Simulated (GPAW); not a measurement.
# AgPPd5 (P4/mmm): the Ag L₃ absorption edge

What does one-electron theory with a core hole give for the Ag L₃ edge of AgPPd5 (P4/mmm)?

Main program and level: GPAW 26.7.0; X-ray absorption from dipole matrix elements to empty bands, plane-wave PAW LDA.

## Step 1: The starting structure

Symmetry: P4/mmm, No. 123, tetragonal system. The conventional cell has a = 3.969 Å, b = 3.969 Å, c = 7.005 Å, α = 90.00°, β = 90.00°, γ = 90.00°. Nearest to Ag lie 12 Pd at 2.81 to 2.89 Å. Pd has 2 P at 2.43 Å and 7 Pd at 2.80 to 2.89 Å and 2 Ag at 2.89 Å nearest. Pd has 4 Ag at 2.81 Å and 8 Pd at 2.89 Å nearest. Nearest to P lie 8 Pd at 2.43 Å. Farther neighbours are not listed.

As a file:

```
Ag Pd P
1.0
     3.96877    0.00000    0.00000
     0.00000    3.96877    0.00000
     0.00000    0.00000    7.00523
Ag Pd P
1 5 1
Direct
  0.50000 0.50000 0.00000
  0.00000 0.50000 0.30047
  0.50000 0.00000 0.30047
  0.00000 0.50000 0.69953
  0.50000 0.00000 0.69953
  0.00000 0.00000 0.00000
  0.00000 0.00000 0.50000
```

## Step 2: The field without a hole

The ground state comes first: it tells whether the system has a gap, which decides how the excited electron is treated.

scf.py reads:

```python
import numpy as np
from ase import Atoms
from ase.parallel import parprint, paropen
from gpaw import GPAW, PW, FermiDirac, Mixer, MixerDif, setup_paths
from gpaw.test import gen
setup_paths.insert(0, '.')
gen('Ag', name='nch2p', xcname='LDA', corehole=(2, 1, 0), write_xml=True)
from gpaw.mpi import world
world.barrier()

atoms = Atoms('AgPd5P',
    cell=[[3.968775, 0, 0],
     [0, 3.968775, 0],
     [0, 0, 7.005225]],
    scaled_positions=[[0.5, 0.5, 0],
     [0, 0.5, 0.30047],
     [0.5, 0, 0.30047],
     [0, 0.5, 0.69953],
     [0.5, 0, 0.69953],
     [0, 0, 0],
     [0, 0, 0.5]],
    pbc=True)
atoms.calc = calc = GPAW(legacy_gpaw=True, mode=PW(430, force_complex_dtype=True), xc='LDA', setups={0: 'nch2p'},
    kpts={'size': (6, 6, 4), 'gamma': True}, occupations=FermiDirac(0.05),
    charge=0, mixer=Mixer(0.1, 5, 50), maxiter=150,
    convergence={'density': 0.0001, 'eigenstates': 1e-6}, txt='scf.txt')
energy = atoms.get_potential_energy() + calc.get_reference_energy()
ef = calc.get_fermi_level()
out = dict(energy=energy, fermi=ef, forces=atoms.get_forces().tolist())
parprint(f'all-electron energy {energy:.4f} eV, Fermi level {ef:.4f} eV')
ev = np.array([[calc.get_eigenvalues(k, s) for k in range(len(calc.get_ibz_k_points()))] for s in range(calc.get_number_of_spins())])
out['homo'], out['lumo'], out['counts'] = ev[ev < ef].max(), ev[ev > ef].min(), sorted(set((ev < ef).sum((0, 2)).tolist()))
out['filled'] = (ev[:, 0] < ef).sum(1).tolist()
import json
with paropen('out.json', 'w') as f:
    json.dump(out, f)
```

Launch:

```
$ OMP_NUM_THREADS=1 mpirun -n 4 gpaw python scf.py
```

Numbers of over 12 decimals in the logs are rounded to 6 here.

Output:

```text
Input parameters:
  convergence: {density: 0.0001,
                eigenstates: 1e-06}
  kpts: {gamma: True,
         size: (6, 6, 4)}
  maxiter: 150
  mixer: {backend: pulay,
          beta: 0.1,
          method: separate,
          nmaxold: 5,
          weight: 50}
  mode: {ecut: 430.0,
         force_complex_dtype: True,
         name: pw}
  occupations: {fixmagmom: False,
                name: fermi-dirac,
                width: 0.05}
  setups: {0: nch2p}

Initialize ...

[... PAW data sets ...]

Reference energy: -839227.528549  # eV

Spin-paired calculation

[... convergence settings ...]
Symmetries present (total): 16
  [... symmetry matrices ...]

144 k-points: 6 x 6 x 4 Monkhorst-Pack grid + [1/12,1/12,1/8]
30 k-points in the irreducible part of the Brillouin zone
       k-points in crystal coordinates                weights
   0:     0.00000000    0.00000000    0.00000000          1/144
   1:     0.00000000    0.00000000    0.25000000          2/144
   2:     0.00000000    0.00000000    0.50000000          1/144
   3:     0.16666667    0.00000000    0.00000000          4/144
   4:     0.16666667    0.00000000    0.25000000          8/144
   5:     0.16666667    0.00000000    0.50000000          4/144
   6:     0.16666667    0.16666667    0.00000000          4/144
   7:     0.16666667    0.16666667    0.25000000          8/144
   8:     0.16666667    0.16666667    0.50000000          4/144
   9:     0.33333333    0.00000000    0.00000000          4/144
          ...
  29:     0.50000000    0.50000000    0.50000000          1/144

Wave functions: Plane wave expansion
  Cutoff energy: 430.000 eV
  Number of coefficients (min, max): 2214, 2264
  Pulay-stress correction: 0.000000 eV/Ang^3 (de/decut=0.000000)
  Using FFTW library
  Wavefunction extrapolation:
    Improved wavefunction reuse through dual PAW basis

Occupation numbers: Fermi-Dirac:
  width: 0.0500  # eV

Eigensolver
   Davidson(niter=2)

Densities:
  Coarse grid: 20*20*35 grid
  Fine grid: 40*40*70 grid
  Total Charge: 0.000000

Density mixing:
  Method: separate
  Backend: pulay
  Linear mixing parameter: 0.1
  old densities: 5
  Width of damping distribution: 1.1
  Damping of long wavelength oscillations: 50

[... Hamiltonian set-up ...]
Number of atoms: 7
Number of atomic orbitals: 76
Number of bands in calculation: 66
Number of valence electrons: 102
Bands to converge: occupied

... initialized

Initializing position-dependent things.

Density initialized from atomic densities
Creating initial wave functions:
  66 bands from LCAO basis set

Positions:
   0 Ag     1.984387    1.984387    0.000000    ( 0.0000,  0.0000,  0.0000)
   1 Pd     0.000000    1.984387    2.104860    ( 0.0000,  0.0000,  0.0000)
   2 Pd     1.984387    0.000000    2.104860    ( 0.0000,  0.0000,  0.0000)
   3 Pd     0.000000    1.984387    4.900365    ( 0.0000,  0.0000,  0.0000)
   4 Pd     1.984387    0.000000    4.900365    ( 0.0000,  0.0000,  0.0000)
   5 Pd     0.000000    0.000000    0.000000    ( 0.0000,  0.0000,  0.0000)
   6 P      0.000000    0.000000    3.502613    ( 0.0000,  0.0000,  0.0000)

Unit cell:
           periodic     x           y           z      points  spacing
  1. axis:    yes    3.968775    0.000000    0.000000    20     0.1984
  2. axis:    yes    0.000000    3.968775    0.000000    20     0.1984
  3. axis:    yes    0.000000    0.000000    7.005225    35     0.2001

  Lengths:   3.968775   3.968775   7.005225
  Angles:   90.000000  90.000000  90.000000

Effective grid spacing dv^(1/3) = 0.1990

iter:   1   -45.862860
iter:   2   -41.543391   -1.11  -1.20
iter:   3   -38.645356   -0.55  -1.33
iter:   4   -38.142292   -2.48  -1.88
iter:   5   -38.129402   -1.68  -1.88
iter:   6   -37.882337   -1.84  -1.84
iter:   7   -37.828791   -3.22  -2.37
iter:   8   -37.823026   -3.46  -2.67
iter:   9   -37.815726c  -3.96  -3.16
iter:  10   -37.815409c  -4.72  -3.31
iter:  11   -37.815358c  -5.16  -3.43
iter:  12   -37.815338c  -5.76  -3.88
iter:  13   -37.815346c  -6.02c -3.98
iter:  14   -37.815365c  -6.58c -4.08c

Converged after 14 iterations.

Dipole moment: (-0.000000, -0.000000, -0.000000) |e|*Ang

Energy contributions relative to reference atoms: (reference = -839227.528549)

Kinetic:        -28.346896
Potential:       +3.577715
External:        +0.000000
XC:             -12.184510
Entropy (-ST):   -0.023576
Local:           -0.849886
SIC:             +0.000000
--------------------------
Free energy:    -37.827153
Extrapolated:   -37.815365

Showing only first 2 kpts
 Kpt  Band  Eigenvalues  Occupancy
  0    49      8.13571    1.79396
  0    50      8.17758    1.58058
  0    51      8.69878    0.00022
  0    52      8.69878    0.00022

  1    49      8.13584    1.79347
  1    50      8.17728    1.58261
  1    51      9.47138    0.00000
  1    52      9.47138    0.00000

Fermi level: 8.24392

No gap
No difference between direct/indirect transitions

Forces in eV/Ang:
  0 Ag   -0.00000   -0.00000    0.00000
  1 Pd    0.00000    0.00000   -0.06809
  2 Pd    0.00000    0.00000   -0.06809
  3 Pd    0.00000    0.00000    0.06809
  4 Pd    0.00000    0.00000    0.06809
  5 Pd   -0.00000   -0.00000    0.00000
  6 P     0.00000    0.00000    0.00000
Scalar-relativistic atomic LDA calculation for Ag (Silver, Z=47)
Core hole in 2p state (2p occupation: 6.0)
750 radial gridpoints.
|------------------------------------------------|
|------------------------------------------------|
[... the atom generator's iteration count ...]

Energy contributions:
-------------------------
Kinetic:    +5510.000836
XC:          -144.101411
Potential: -10674.873107
-------------------------
Total:      -5308.973682

state      eigenvalue         ekin         rmax
-----------------------------------------------
1s^2.0 :  -928.776947  1179.357643        0.020
2s^2.0 :  -136.824728   242.894140        0.114
2p^6.0 :  -122.903624   232.029195        0.091
3s^2.0 :   -25.066491    67.390895        0.333
3p^6.0 :   -20.478896    62.614659        0.326
3d^10.0:   -13.189680    56.492786        0.273
4s^2.0 :    -3.490816    17.123243        0.822
4p^6.0 :    -2.156374    14.169811        0.875
4d^10.0:    -0.281652     7.720670        1.037
5s^1.0 :    -0.173029     1.452445        2.486
5p^0.0 :    -0.031010     0.511555        3.670
-----------------------------------------------
(units: Bohr and Hartree)

Generating PAW setup
Kinetic energy of the core from tauc = 5480.834994470322
Cutoffs:
rc(s)=2.430
rc(p)=2.510
rc(d)=2.230
rc(vbar)=2.460
rc(comp)=2.370
rc(nct)=2.510

Kinetic energy of the core states: 5346.322821
Charge: 0.0
Core electrons: 30.0
Valence electrons: 17.0
Pseudo-core charge: 0.069447
Shape function alpha=1.780
Pseudo-electron charge 6.189384
state    eigenvalue         norm
--------------------------------
5s(1) :    -0.173029     1.052842
*s    :     0.826971
4p(6) :    -2.156374     0.098157
5p(0) :    -0.031010     1.000632
4d(10):    -0.281652     0.447815
*d    :     0.718348
--------------------------------

Diagonalizing with gridspacing h=0.050

state   all-electron     PAW
-------------------------------
5s:      -0.173029    -0.173164
4p:      -2.156374    -2.156890
4d:      -0.281652    -0.282465
*f:                    0.070818
-------------------------------
all-electron energy -839265.3439 eV, Fermi level 8.2439 eV
```

Wall time 29 s (4 MPI ranks of Intel Xeon Platinum 8488C (Sapphire Rapids), shared host); peak memory 0.24 GiB; 1.9 min of CPU time.

The mesh shows no gap, so the system is treated as a metal and the core electron is put at the Fermi level (neutral cell).

## Step 3: Spectrum without a core hole, Ag atom 1

This cheap baseline ignores the attraction of the hole: it shows the absorber's empty states as they are in the ground state. The data set with a hole of occupation 0 only carries the core orbital.

The absorber has 4 Pd at 2.81 Å and 8 Pd at 2.89 Å (distorted cuboctahedral, site symmetry 4/mmm).

xas.py reads:

```python
import numpy as np
from ase import Atoms
from ase.parallel import parprint, paropen
from gpaw import GPAW, PW, FermiDirac, Mixer, MixerDif, setup_paths
from gpaw.test import gen
setup_paths.insert(0, '.')
gen('Ag', name='nch2p', xcname='LDA', corehole=(2, 1, 0), write_xml=True)
from gpaw.mpi import world
world.barrier()

atoms = Atoms('AgPd5P',
    cell=[[3.968775, 0, 0],
     [0, 3.968775, 0],
     [0, 0, 7.005225]],
    scaled_positions=[[0.5, 0.5, 0],
     [0, 0.5, 0.30047],
     [0.5, 0, 0.30047],
     [0, 0.5, 0.69953],
     [0.5, 0, 0.69953],
     [0, 0, 0],
     [0, 0, 0.5]],
    pbc=True)
atoms.calc = calc = GPAW(legacy_gpaw=True, mode=PW(430, force_complex_dtype=True), xc='LDA', setups={0: 'nch2p'},
    kpts={'size': (9, 9, 5), 'gamma': True}, occupations=FermiDirac(0.1),
    charge=0, mixer=Mixer(0.1, 5, 50), maxiter=150,
    convergence={'density': 0.0001, 'eigenstates': 1e-6}, txt='scf.txt')
energy = atoms.get_potential_energy() + calc.get_reference_energy()
ef = calc.get_fermi_level()
out = dict(energy=energy, fermi=ef, forces=atoms.get_forces().tolist())
parprint(f'all-electron energy {energy:.4f} eV, Fermi level {ef:.4f} eV')
ev = np.array([[calc.get_eigenvalues(k, s) for k in range(len(calc.get_ibz_k_points()))] for s in range(calc.get_number_of_spins())])
out['homo'], out['lumo'], out['counts'] = ev[ev < ef].max(), ev[ev > ef].min(), sorted(set((ev < ef).sum((0, 2)).tolist()))
out['filled'] = (ev[:, 0] < ef).sum(1).tolist()

from ase.units import Ha
from gpaw.xas import dipole_matrix_elements
nb = int(calc.get_number_of_electrons() / 2) + 94
top, nb = nb, nb + 8 + nb // 12
nscf = calc.fixed_density(kpts={'size': (6, 6, 4), 'gamma': True}, nbands=nb,
    convergence={'bands': top, 'eigenstates': 5e-3}, maxiter=60, txt='nscf.txt')
cell = atoms.cell.array
ops = [cell.T @ U.T @ np.linalg.inv(cell.T) for U in nscf.wfs.kd.symmetry.op_scc]
E = np.arange(-25, 34, 0.1)
fwhm = np.interp(E, [4, 25], [2.4, 3.5])
Y, X, zero, highest = 0, 0, 1e9, 1e9
for spin in range(nscf.get_number_of_spins()):
    wfs = nscf.wfs
    mine = wfs.bd.get_slice()  # this rank's bands
    A = dipole_matrix_elements(wfs.setups[0])
    eps = np.zeros((wfs.kd.nibzkpts, nb))
    d = np.zeros((3, A.shape[1], wfs.kd.nibzkpts, nb), complex)
    for kpt in wfs.kpt_u:
        if kpt.s == spin and 0 in kpt.P_ani:
            eps[kpt.k, mine] = kpt.eps_n * Ha
            d[:, :, kpt.k, mine] = (kpt.weight * wfs.nspins / 2) ** 0.5 * np.inner(A, kpt.P_ani[0])
    world.sum(eps)
    world.sum(d)
    T = np.einsum('amkn,bmkn->abkn', d, d.conj()).real
    T = sum(np.einsum('ai,ijkn,bj->abkn', R, T, R) for R in ops) / len(ops)
    empty = eps > ef
    zero, highest = min(zero, eps[empty].min()), min(highest, eps[:, top - 1].min())
    lines = [(eps, T, empty)] if spin == 0 else lines + [(eps, T, empty)]
for eps, T, empty in lines:
    f = np.einsum('aakn->akn', T).reshape(3, -1)
    x = eps.ravel() - zero
    w = np.interp(x, E, fwhm) / 2.35482
    g = np.exp(-0.5 * ((E[:, None] - x) / w) ** 2) / (w * (2 * np.pi) ** 0.5)
    Y = Y + (f * empty.ravel()) @ g.T
    X = X + (f * ~empty.ravel()) @ g.T
out.update(E=E.round(2).tolist(), xas=Y.tolist(), xes=X.tolist(), zero=zero, valid=highest - zero, nk=len(eps), nb=nb)
for i in range(0, len(E), 10):
    parprint(f'{E[i]:7.2f}', *(f'{v:10.3e}' for v in Y[:, i]))
import json
with paropen('out.json', 'w') as f:
    json.dump(out, f)
```

Launch:

```
$ OMP_NUM_THREADS=1 mpirun -n 4 gpaw python xas.py
```

Output:

```text
Input parameters:
  convergence: {density: 0.0001,
                eigenstates: 1e-06}
  kpts: {gamma: True,
         size: (9, 9, 5)}
  maxiter: 150
  mixer: {backend: pulay,
          beta: 0.1,
          method: separate,
          nmaxold: 5,
          weight: 50}
  mode: {ecut: 430.0,
         force_complex_dtype: True,
         name: pw}
  occupations: {fixmagmom: False,
                name: fermi-dirac,
[...]
*d    :     0.718348
--------------------------------

Diagonalizing with gridspacing h=0.050

state   all-electron     PAW
-------------------------------
5s:      -0.173029    -0.173164
4p:      -2.156374    -2.156890
4d:      -0.281652    -0.282465
*f:                    0.070818
-------------------------------
all-electron energy -839265.3314 eV, Fermi level 8.2739 eV
[...]
32.00  3.272e-06  3.272e-06  3.515e-06
  33.00  3.115e-06  3.115e-06  3.673e-06
[key lines of the parts left out:]
Converged after 15 iterations.
Dipole moment: (-0.000000, -0.000000, 0.000000) |e|*Ang
Free energy:    -37.862073
Fermi level: 8.27390
```

Wall time 59 s (4 MPI ranks); peak memory 0.37 GiB; 3.9 min of CPU time.

The Ag L₃ spectrum, Ag atom 1, no core hole (energy from the lowest empty level; intensity scaled to a mean of 1 over the first 20 eV; polarised curves are means over the symmetry-equivalent atoms):

```csv
E (eV),isotropic,ε ⊥ c,ε ∥ c
-2.0,0.05,0.05,0.05
-1.5,0.13,0.12,0.14
-1.0,0.27,0.26,0.29
-0.5,0.46,0.44,0.50
0.0,0.64,0.61,0.68
0.5,0.73,0.71,0.77
1.0,0.73,0.71,0.75
1.5,0.65,0.64,0.66
2.0,0.56,0.55,0.58
2.5,0.51,0.49,0.55
3.0,0.52,0.49,0.58
3.5,0.59,0.55,0.67
4.0,0.71,0.68,0.77
4.5,0.84,0.83,0.87
5.0,0.97,0.98,0.96
5.5,1.05,1.08,1.01
6.0,1.08,1.12,1.00
6.5,1.05,1.10,0.96
7.0,1.00,1.04,0.91
7.5,0.95,0.98,0.88
8.0,0.93,0.95,0.88
8.5,0.95,0.96,0.93
9.0,1.01,1.02,1.00
9.5,1.08,1.09,1.07
10.0,1.15,1.16,1.13
10.5,1.20,1.21,1.19
11.0,1.25,1.26,1.23
11.5,1.29,1.29,1.28
12.0,1.31,1.31,1.32
12.5,1.31,1.30,1.34
13.0,1.29,1.26,1.35
13.5,1.26,1.22,1.34
14.0,1.23,1.19,1.31
14.5,1.20,1.16,1.26
15.0,1.17,1.14,1.22
15.5,1.13,1.12,1.16
16.0,1.09,1.09,1.10
16.5,1.05,1.06,1.05
17.0,1.02,1.03,1.00
17.5,1.00,1.02,0.97
18.0,1.00,1.03,0.96
18.5,1.03,1.05,0.97
19.0,1.06,1.08,1.01
19.5,1.09,1.11,1.07
20.0,1.13,1.12,1.13
20.5,1.15,1.13,1.19
21.0,1.17,1.14,1.24
21.5,1.19,1.15,1.28
22.0,1.21,1.17,1.31
22.5,1.23,1.19,1.32
23.0,1.25,1.22,1.32
23.5,1.27,1.25,1.31
24.0,1.28,1.28,1.29
24.5,1.30,1.31,1.28
25.0,1.31,1.33,1.27
25.5,1.32,1.34,1.27
26.0,1.32,1.35,1.26
26.5,1.31,1.35,1.25
27.0,1.30,1.34,1.21
27.5,1.27,1.33,1.16
28.0,1.24,1.31,1.10
28.5,1.20,1.27,1.04
29.0,1.15,1.22,1.00
29.5,1.10,1.17,0.96
30.0,1.05,1.11,0.95
30.5,1.02,1.05,0.95
31.0,0.99,1.00,0.96
31.5,0.96,0.96,0.97
32.0,0.95,0.92,0.99
```

Main maxima below 30 eV (height): 0.8 eV (0.74), 6.0 eV (1.08), 12.2 eV (1.31) and 26.0 eV (1.32). At an L edge the dipole rule selects empty d and s states; the absorber's d shell is nominally full, so the onset shows only d character mixed into the empty bands.

The same matrix elements for filled bands give the Ag L₃ emission of Ag atom 1 (ground-state approximation; energy from the lowest empty level, largest value 1):

| E (eV) | emission |
| --- | --- |
| -24.00 | 0.00 |
| -23.25 | 0.00 |
| -22.50 | 0.00 |
| -21.75 | 0.00 |
| -21.00 | 0.00 |
| -20.25 | 0.00 |
| -19.50 | 0.00 |
| -18.75 | 0.00 |
| -18.00 | 0.00 |
| -17.25 | 0.00 |
| -16.50 | 0.00 |
| -15.75 | 0.00 |
| -15.00 | 0.00 |
| -14.25 | 0.00 |
| -13.50 | 0.00 |
| -12.75 | 0.00 |
| -12.00 | 0.00 |
| -11.25 | 0.00 |
| -10.50 | 0.00 |
| -9.75 | 0.00 |
| -9.00 | 0.00 |
| -8.25 | 0.00 |
| -7.50 | 0.02 |
| -6.75 | 0.08 |
| -6.00 | 0.27 |
| -5.25 | 0.63 |
| -4.50 | 0.94 |
| -3.75 | 0.97 |
| -3.00 | 0.76 |
| -2.25 | 0.54 |
| -1.50 | 0.39 |
| -0.75 | 0.27 |
| 0.00 | 0.15 |
| 0.75 | 0.06 |
| 1.50 | 0.02 |
| 2.25 | 0.00 |
| 3.00 | 0.00 |

Emission maxima: -4.0 eV (1.00).

## Step 4: Reference energy of the supercell

The photon energy needs a difference of total energies, so the cell and mesh of the coming hole run are first run without a hole.

Edit scf.py of step 2 so:

```diff
@@ -10,16 +10,23 @@
 
-atoms = Atoms('AgPd5P',
-    cell=[[3.968775, 0, 0],
-     [0, 3.968775, 0],
-     [0, 0, 7.005225]],
-    scaled_positions=[[0.5, 0.5, 0],
-     [0, 0.5, 0.30047],
-     [0.5, 0, 0.30047],
-     [0, 0.5, 0.69953],
-     [0.5, 0, 0.69953],
+atoms = Atoms('Ag2Pd10P2',
+    cell=[[-3.968775, 3.968775, 0],
+     [-3.968775, -3.968775, 0],
+     [3.968775, 0, 7.005225]],
+    scaled_positions=[[0, 0.5, 0],
+     [0.5, 0, 0],
+     [0.400235, 0.900235, 0.30047],
+     [0.900235, 0.400235, 0.30047],
+     [0.900235, 0.900235, 0.30047],
+     [0.400235, 0.400235, 0.30047],
+     [0.599765, 0.099765, 0.69953],
+     [0.099765, 0.599765, 0.69953],
+     [0.099765, 0.099765, 0.69953],
+     [0.599765, 0.599765, 0.69953],
      [0, 0, 0],
-     [0, 0, 0.5]],
+     [0.5, 0.5, 0],
+     [0.25, 0.25, 0.5],
+     [0.75, 0.75, 0.5]],
     pbc=True)
 atoms.calc = calc = GPAW(legacy_gpaw=True, mode=PW(430, force_complex_dtype=True), xc='LDA', setups={0: 'nch2p'},
-    kpts={'size': (6, 6, 4), 'gamma': True}, occupations=FermiDirac(0.05),
+    kpts={'size': (4, 4, 4), 'gamma': True}, occupations=FermiDirac(0.1),
     charge=0, mixer=Mixer(0.1, 5, 50), maxiter=150,
```

Launch:

```
$ OMP_NUM_THREADS=1 mpirun -n 4 gpaw python scf.py
```

Output:

```text
Input parameters:
  convergence: {density: 0.0001,
                eigenstates: 1e-06}
  kpts: {gamma: True,
         size: (4, 4, 4)}
  maxiter: 150
  mixer: {backend: pulay,
          beta: 0.1,
          method: separate,
          nmaxold: 5,
          weight: 50}
  mode: {ecut: 430.0,
         force_complex_dtype: True,
         name: pw}
  occupations: {fixmagmom: False,
                name: fermi-dirac,
[...]
warnings.warn(
<dir> UserWarning: Using symmetrized grid: (40,40,40).

  warnings.warn('Using symmetrized grid: ({},{},{}).\n'.format(*N_c))
<dir> UserWarning: Using symmetrized grid: (40,40,40).

  warnings.warn('Using symmetrized grid: ({},{},{}).\n'.format(*N_c))
<dir> UserWarning: Using symmetrized grid: (40,40,40).

  warnings.warn('Using symmetrized grid: ({},{},{}).\n'.format(*N_c))
all-electron energy -1678530.7244 eV, Fermi level 8.3041 eV
[key lines of the parts left out:]
Converged after 14 iterations.
Dipole moment: (0.000000, 0.000000, -0.000000) |e|*Ang
Free energy:    -75.767760
Fermi level: 8.30412
```

The job ended after 1.7 min (4 MPI ranks; peak memory 0.44 GiB; 6.9 min of CPU time).

Reference energy: -1678530.724 eV with the cores included.

[end of part 1 of 2]

[Banner, clock and machine lines of the logs are left out without a mark of their own.]

[Logs are printed without paths, hosts, clocks, repeated set-up lines and the standing remarks that a program may print on its own settings, such as how far it seeks lower states.]

[Hosts, paths, dates, database ids (printed as entryN), source tags and the programs' standing remarks are cut or masked in the printed files.]

[Lists of maxima count a maximum above −3 eV only where it reaches 4 % of the highest in the window and stands out from its surroundings by 2 % of it (1.5 % where it reaches 55 %); shoulders and weaker maxima are passed over, and of the rest the first, up to two pre-edge ones and the few strongest are named.]
